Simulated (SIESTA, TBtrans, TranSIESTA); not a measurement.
# Green-function transport: 11 atomic layers of AlAs(001), As-terminated, between Pd(100) leads (relaxed at zero bias, lead layers held), part 4 of 4

Which level of theory is enough for the transmission of 11 atomic layers of AlAs(001), As-terminated, between Pd(100) leads (relaxed at zero bias, lead layers held)? The current runs along the third cell vector; the first and last atoms are layers of the leads.

SIESTA 5.4.2, TranSIESTA 5.4.2 and TBtrans 5.4.2; PBE, numerical atomic orbitals (DZP), PseudoDojo norm-conserving files converted to PSML; other levels are named step by step (the session's first sound run).

So far, transmission at the Fermi level: step 6 (transmission at zero bias) 0.0129; step 8 (case basis SZP, periodic cell) 0.0112; step 10 (LDA PseudoDojo norm-conserving, case functional LDA, periodic …) 0.0130.

In doubt: a PseudoDojo file used here is known to give poor structures and forces (steps 11, 12), which bears on pressures, cells, forces and phonons.

## 11. Self-consistent junction, 0 V

This step: PBE, numerical atomic orbitals (DZP), PseudoDojo norm-conserving files converted to PSML; periodic run of the junction (SIESTA 5.4.2).

 The transverse mesh named in this case acts in the transmission step alone.

File DEV.fdf:

```
SystemLabel DEV
NumberOfAtoms 37
NumberOfSpecies 3
%block ChemicalSpeciesLabel
  1 46 Pd
  2 33 As
  3 13 Al
%endblock ChemicalSpeciesLabel
LatticeConstant 1.0 Ang
%block LatticeVectors
  3.940000 0.000000 0.000000
  0.000000 3.940000 0.000000
  0.000000 0.000000 41.895242
%endblock LatticeVectors
AtomicCoordinatesFormat Ang
%block AtomicCoordinatesAndAtomicSpecies
  0.000000 0.000000 0.985000 1
  1.970000 1.970000 0.985000 1
  1.970000 0.000000 2.955000 1
  0.000000 1.970000 2.955000 1
  0.000000 0.000000 4.925000 1
  1.970000 1.970000 4.925000 1
  1.970000 0.000000 6.895000 1
  0.000000 1.970000 6.895000 1
  0.000000 0.000000 8.899337 1
  1.970000 1.970000 8.850899 1
  1.970000 0.000000 10.825568 1
  -0.000000 1.970000 10.942264 1
  -0.000000 0.000000 12.528782 2
  1.970000 0.000000 14.068133 3
  1.970000 1.970000 15.544721 2
  -0.000000 1.970000 17.024191 3
  -0.000000 0.000000 18.494667 2
  1.970000 -0.000000 19.962789 3
  1.970000 1.970000 21.431309 2
  0.000000 1.970000 22.901287 3
  -0.000000 -0.000000 24.380997 2
  1.970000 -0.000000 25.857329 3
  1.970000 1.970000 27.397782 2
  1.970000 -0.000000 29.101665 1
  -0.000000 1.970000 28.984035 1
  -0.000000 0.000000 31.075686 1
  1.970000 1.970000 31.026724 1
  1.970000 0.000000 33.021665 1
  -0.000000 1.970000 33.035964 1
  0.000000 0.000000 35.000242 1
  1.970000 1.970000 35.000242 1
  1.970000 0.000000 36.970242 1
  0.000000 1.970000 36.970242 1
  0.000000 0.000000 38.940242 1
  1.970000 1.970000 38.940242 1
  1.970000 0.000000 40.910242 1
  0.000000 1.970000 40.910242 1
%endblock AtomicCoordinatesAndAtomicSpecies
XC.Functional GGA
XC.Authors PBE
PAO.BasisSize DZP
PAO.EnergyShift 0.01 Ry
PAO.SplitNorm 0.15
Mesh.Cutoff 300 Ry
ElectronicTemperature 300 K
Spin non-polarized
MaxSCFIterations 200
SCF.MustConverge true
SCF.DM.Tolerance 0.0001
SCF.H.Tolerance 0.001 eV
SCF.Mixer.Method Pulay
SCF.Mixer.Weight 0.05
SCF.Mixer.History 10
WriteMullikenPop 1
%block kgrid.MonkhorstPack
  8 0 0 0.0
  0 8 0 0.0
  0 0 2 0.0
%endblock kgrid.MonkhorstPack
%block TS.Elecs
  Left
  Right
%endblock TS.Elecs
%block TS.Elec.Left
  HS ELEC.TSHS
  DM-init bulk
  chemical-potential Left
  semi-inf-direction -A3
  electrode-position 1
  bulk true
  Eta 0.0001 eV
  Out-of-core false
  tbt.Out-of-core false
%endblock TS.Elec.Left
%block TS.Elec.Right
  HS ELEC.TSHS
  DM-init bulk
  chemical-potential Right
  semi-inf-direction +A3
  electrode-position end -1
  bulk true
  Eta 0.0001 eV
  Out-of-core false
  tbt.Out-of-core false
%endblock TS.Elec.Right
%block TS.ChemPots
  Left
  Right
%endblock TS.ChemPots
%block TS.ChemPot.Left
  mu V/2
  contour.eq
    begin
      C-Left
      T-Left
    end
%endblock TS.ChemPot.Left
%block TS.Contour.C-Left
  part circle
  from -110.0 eV + V/2 to -10 kT + V/2
  points 40
  method g-legendre
%endblock TS.Contour.C-Left
%block TS.Contour.T-Left
  part tail
  from prev to inf
  points 10
  method g-fermi
%endblock TS.Contour.T-Left
%block TS.ChemPot.Right
  mu -V/2
  contour.eq
    begin
      C-Right
      T-Right
    end
%endblock TS.ChemPot.Right
%block TS.Contour.C-Right
  part circle
  from -110.0 eV - V/2 to -10 kT - V/2
  points 40
  method g-legendre
%endblock TS.Contour.C-Right
%block TS.Contour.T-Right
  part tail
  from prev to inf
  points 10
  method g-fermi
%endblock TS.Contour.T-Right
TS.Elecs.Neglect.Principal true
TS.Contours.Eq.Pole 2.5 eV
%block TS.Contours.nEq
  neq
%endblock TS.Contours.nEq
%block TS.Contour.nEq.neq
  part line
  from -|V|/2 - 5 kT to |V|/2 + 5 kT
  delta 0.02 eV
  method mid-rule
%endblock TS.Contour.nEq.neq
Diag.ParallelOverK true
SaveElectrostaticPotential true
DM.UseSaveDM true
SolutionMethod diagon
TS.HS.Save true
```

Launch:

```
> OMP_NUM_THREADS=1 mpirun -n 4 siesta DEV.fdf > dense.scf0.out
```

Output:

```text
[...]
initatomlists: Number of atoms, orbitals, and projectors:     37   667   666
siesta: k-grid: Number of k-points = 77
Attempting to read DM from file... Failed...
InitMesh: MESH = 48 x 48 x 450 = 1036800
[...]
iscf     Eharris(eV)        E_KS(eV)     FreeEng(eV)     dDmax    Ef(eV) dHmax(eV)
[...]
scf:   32  -113461.762918  -113461.762920  -113461.894895  0.000018 -4.876827  0.001482
   scf:   33  -113461.762917  -113461.762919  -113461.894896  0.000010 -4.876817  0.001081
   scf:   34  -113461.762920  -113461.762919  -113461.894896  0.000014 -4.876823  0.001591
   scf:   35  -113461.762917  -113461.762918  -113461.894896  0.000005 -4.876820  0.000407
[...]
SCF Convergence by DM+H criterion
max |DM_out - DM_in|         :     0.0000049860
max |H_out - H_in|      (eV) :     0.0004071587
SCF cycle converged after 35 iterations
siesta:         Total = -113461.762918
siesta:         Fermi =      -4.876820
Job completed
```

Run time: 13 min. Hardware: 4 MPI ranks of Arm Neoverse V2, shared host; peak memory 1.8 GiB.

Counted from each run's Fermi level, the end layer's on-site energies lie 0.012 eV from those of the bulk electrode, a small step on average.

## 12. Transmission at zero bias

This step: PBE, numerical atomic orbitals (DZP), PseudoDojo norm-conserving files converted to PSML; Hamiltonian of the periodic cell between leads' self-energies (TBtrans 5.4.2).

File TBT.fdf:

```
TS.Voltage 0 eV
TBT.HS DEV.TSHS
%block TBT.k
  28 0 0 0.0
  0 28 0 0.0
  0 0 1 0.0
%endblock TBT.k
%block TBT.Contour.line
  from -0.62 eV to 0.62 eV
  delta 0.04 eV
  method mid-rule
%endblock TBT.Contour.line
TBT.T.Bulk true
TBT.DOS.Gf true
TBT.T.Eig 0
TBT.Elecs.Eta 0.0001 eV
%include DEV.fdf
```

Launch:

```
> OMP_NUM_THREADS=1 mpirun -n 4 tbtrans TBT.fdf > dense.tbt0.out
```

Output:

```text
[set-up: chosen lines alone; mixer, timer, moment and ruler lines and repeats of a warning are left out throughout]
                           *  WELCOME TO TBtrans  *
reinit: Reading from file TBT.fdf
reinit: System Label: DEV
tbt: Number of transport k-points = 394
tbt: Electronic temperature (reference)             =  300.0000 K
tbt: No applied bias
tbt:           >> Electrodes <<
tbt: >> Left
tbt:   Chemical shift                               =    0.000000 eV
tbt:   Electronic temperature                       =  300.000000 K
[...]
tbt:   Electronic temperature                       =  300.000000 K
tbt:   Electrode self-energy imaginary Eta          =  0.1000E-03 eV
ts:              >> TBtrans contour <<
 Left principal cell is perfect!
 Right principal cell is perfect!
Region (21): [A]-device
  [ 9 -- 29 ]
  [ 1 -- 8 ]
  [ 9 -- 14 ]
  [ 30 -- 37 ]
  [ 23 -- 29 ]
Region (4): [TRI] device region
tbt: [memory] sum of electrode and sparse: 16.098 MB
tbt: Estimated file size of DEV.TBT.nc: 31.236 MB
[...]
Currents (ensure entire Fermi function window):
Left -> Right, V [V] / I [A]:  0.00000     V /  0.00000     A
Left -> Right, V [V] / P [W]:  0.00000     V /  0.00000     W
```

Wall time 17 min (4 MPI ranks); peak memory 0.25 GiB.

One spin. Table of transmission by energy, zero at the Fermi level:

| energy (eV) | transmission |
| --- | --- |
| -0.600 | 0.00629 |
| -0.560 | 0.00616 |
| -0.520 | 0.00611 |
| -0.480 | 0.00618 |
| -0.440 | 0.00631 |
| -0.400 | 0.00663 |
| -0.360 | 0.00684 |
| -0.320 | 0.00724 |
| -0.280 | 0.00748 |
| -0.240 | 0.00911 |
| -0.200 | 0.00897 |
| -0.160 | 0.00851 |
| -0.120 | 0.00966 |
| -0.080 | 0.0105 |
| -0.040 | 0.00993 |
| 0.000 | 0.00996 |
| 0.040 | 0.0124 |
| 0.080 | 0.00983 |
| 0.120 | 0.00970 |
| 0.160 | 0.0125 |
| 0.200 | 0.00923 |
| 0.240 | 0.0174 |
| 0.280 | 0.00593 |
| 0.320 | 0.00562 |
| 0.360 | 0.00548 |
| 0.400 | 0.00525 |
| 0.440 | 0.00519 |
| 0.480 | 0.00499 |
| 0.520 | 0.00471 |
| 0.560 | 0.00507 |
| 0.600 | 0.00725 |

The conductance is 0.0105 G0, 3.2 % over that of the case periodic cell. Per area that is a resistance of 0.191 Ω µm².

## 13. The ladder of levels

This step: transmission of one junction over levels of basis, functional and code, with cost (SIESTA post-processed).

The levels are set side by side. They share one geometry, unless a row names other leads, so they differ by the settings that each row names.

Times from shared hosts; unsound rungs are left out. Ladder, by row:

| level | program | T at E_F, sum over listed spins | conductance (G0) | r.m.s. of T(E) from the first row | core-minutes, all zero-bias steps |
| --- | --- | --- | --- | --- | --- |
| periodic cell | TBtrans | 0.01288 | 0.01019 | 0 | 72.84 |
| basis SZP, periodic cell | TBtrans | 0.01124 | 0.01042 | 0.003443 | 28.82 |
| functional LDA, periodic cell | TBtrans | 0.01298 | 0.01122 | 0.001798 | 74.22 |
| periodic cell, transverse k mesh 28×28 | TBtrans | 0.00996 | 0.01052 | 0.003443 | 121 |

1e-10 stands for smaller values and for energies where a level's lead has no channel. The transmission by energy, zero at the Fermi level:

| energy (eV) | periodic cell | basis SZP, periodic cell | functional LDA, periodic cell | periodic cell, transverse k mesh … |
| --- | --- | --- | --- | --- |
| -0.600 | 0.00646 | 0.00707 | 0.00734 | 0.00629 |
| -0.520 | 0.00594 | 0.00667 | 0.00661 | 0.00611 |
| -0.480 | 0.00579 | 0.00642 | 0.00674 | 0.00618 |
| -0.440 | 0.00561 | 0.00588 | 0.00655 | 0.00631 |
| -0.360 | 0.00661 | 0.00690 | 0.00781 | 0.00684 |
| -0.280 | 0.00795 | 0.00834 | 0.00974 | 0.00748 |
| -0.240 | 0.00734 | 0.00797 | 0.00885 | 0.00911 |
| -0.200 | 0.0102 | 0.0102 | 0.0118 | 0.00897 |
| -0.120 | 0.0104 | 0.0109 | 0.0113 | 0.00966 |
| -0.040 | 0.00884 | 0.00988 | 0.0106 | 0.00993 |
| 0.000 | 0.0129 | 0.0112 | 0.0130 | 0.00996 |
| 0.040 | 0.00862 | 0.0102 | 0.00997 | 0.0124 |
| 0.120 | 0.00734 | 0.0141 | 0.00953 | 0.00970 |
| 0.160 | 0.0264 | 0.00956 | 0.0212 | 0.0125 |
| 0.200 | 0.00975 | 0.00538 | 0.0130 | 0.00923 |
| 0.240 | 0.00624 | 0.00560 | 0.00775 | 0.0174 |
| 0.280 | 0.00723 | 0.00653 | 0.00904 | 0.00593 |
| 0.360 | 0.00522 | 0.00533 | 0.00633 | 0.00548 |
| 0.440 | 0.00539 | 0.00413 | 0.00667 | 0.00519 |
| 0.480 | 0.00452 | 0.00469 | 0.00604 | 0.00499 |
| 0.520 | 0.00440 | 0.00368 | 0.00619 | 0.00471 |
| 0.600 | 0.00536 | 0.00352 | 0.00750 | 0.00725 |

## 14. Summary of results

| Property | Result |
| --- | --- |
| conductance, periodic cell | 0.0102 G₀ |
| conductance, basis SZP, periodic cell | 0.0104 G₀ |
| conductance, functional LDA, periodic cell | 0.0112 G₀ |
| conductance, periodic cell, transverse k mesh 28×28 | 0.0105 G₀ |
| largest force component left on a free atom in the relaxation shown, at its settings | 0.0791 eV/Å |

**Reading.** The conductance is 0.0102 G0 by periodic cell and spans 0.0102 (periodic cell) to 0.0112 G0 (functional LDA, periodic cell) over the 4 levels of the ladder counted here; side tests aren't counted. So the choice hardly matters here. In the case periodic cell the junction passes 0.32 % of what the lead's channels allow. Among rungs that give a conductance the cost spans 29 to 121 core-minutes on shared hosts, where costs within about 30 % count as alike and the number of cycles enters too; among the ladder's rungs the cheapest within 10 % of the conductance by periodic cell is basis SZP, periodic cell, a match at the Fermi level that need not hold over the whole curve. In the case periodic cell T(E) doesn't run one way near the Fermi level; it lies from 0.0080 to 0.013 within 0.08 eV. T(E) is not on one transverse mesh throughout (14×14 and 28×28), so differences between cases hold the meshes' errors too. The barrier is strained to the lead's lattice, with one termination and registry; semilocal functionals give it too small a gap. Of the session's 16 records, 4 are not shown: repeated electrode runs and relaxations, cycles of the same form as earlier ones, some side tests of settings, or summaries that rest on unsound runs.

[Logs are printed without paths, hosts, clocks, repeated set-up lines and the standing remarks that a program may print on its own settings, such as how far it seeks lower states.]

[Hosts, paths, dates, database ids (printed as entryN), source tags and the programs' standing remarks are cut or masked in the printed files.]

[The hand estimate by Mott's formula is printed only where it lies within 25 % of the full integral.]
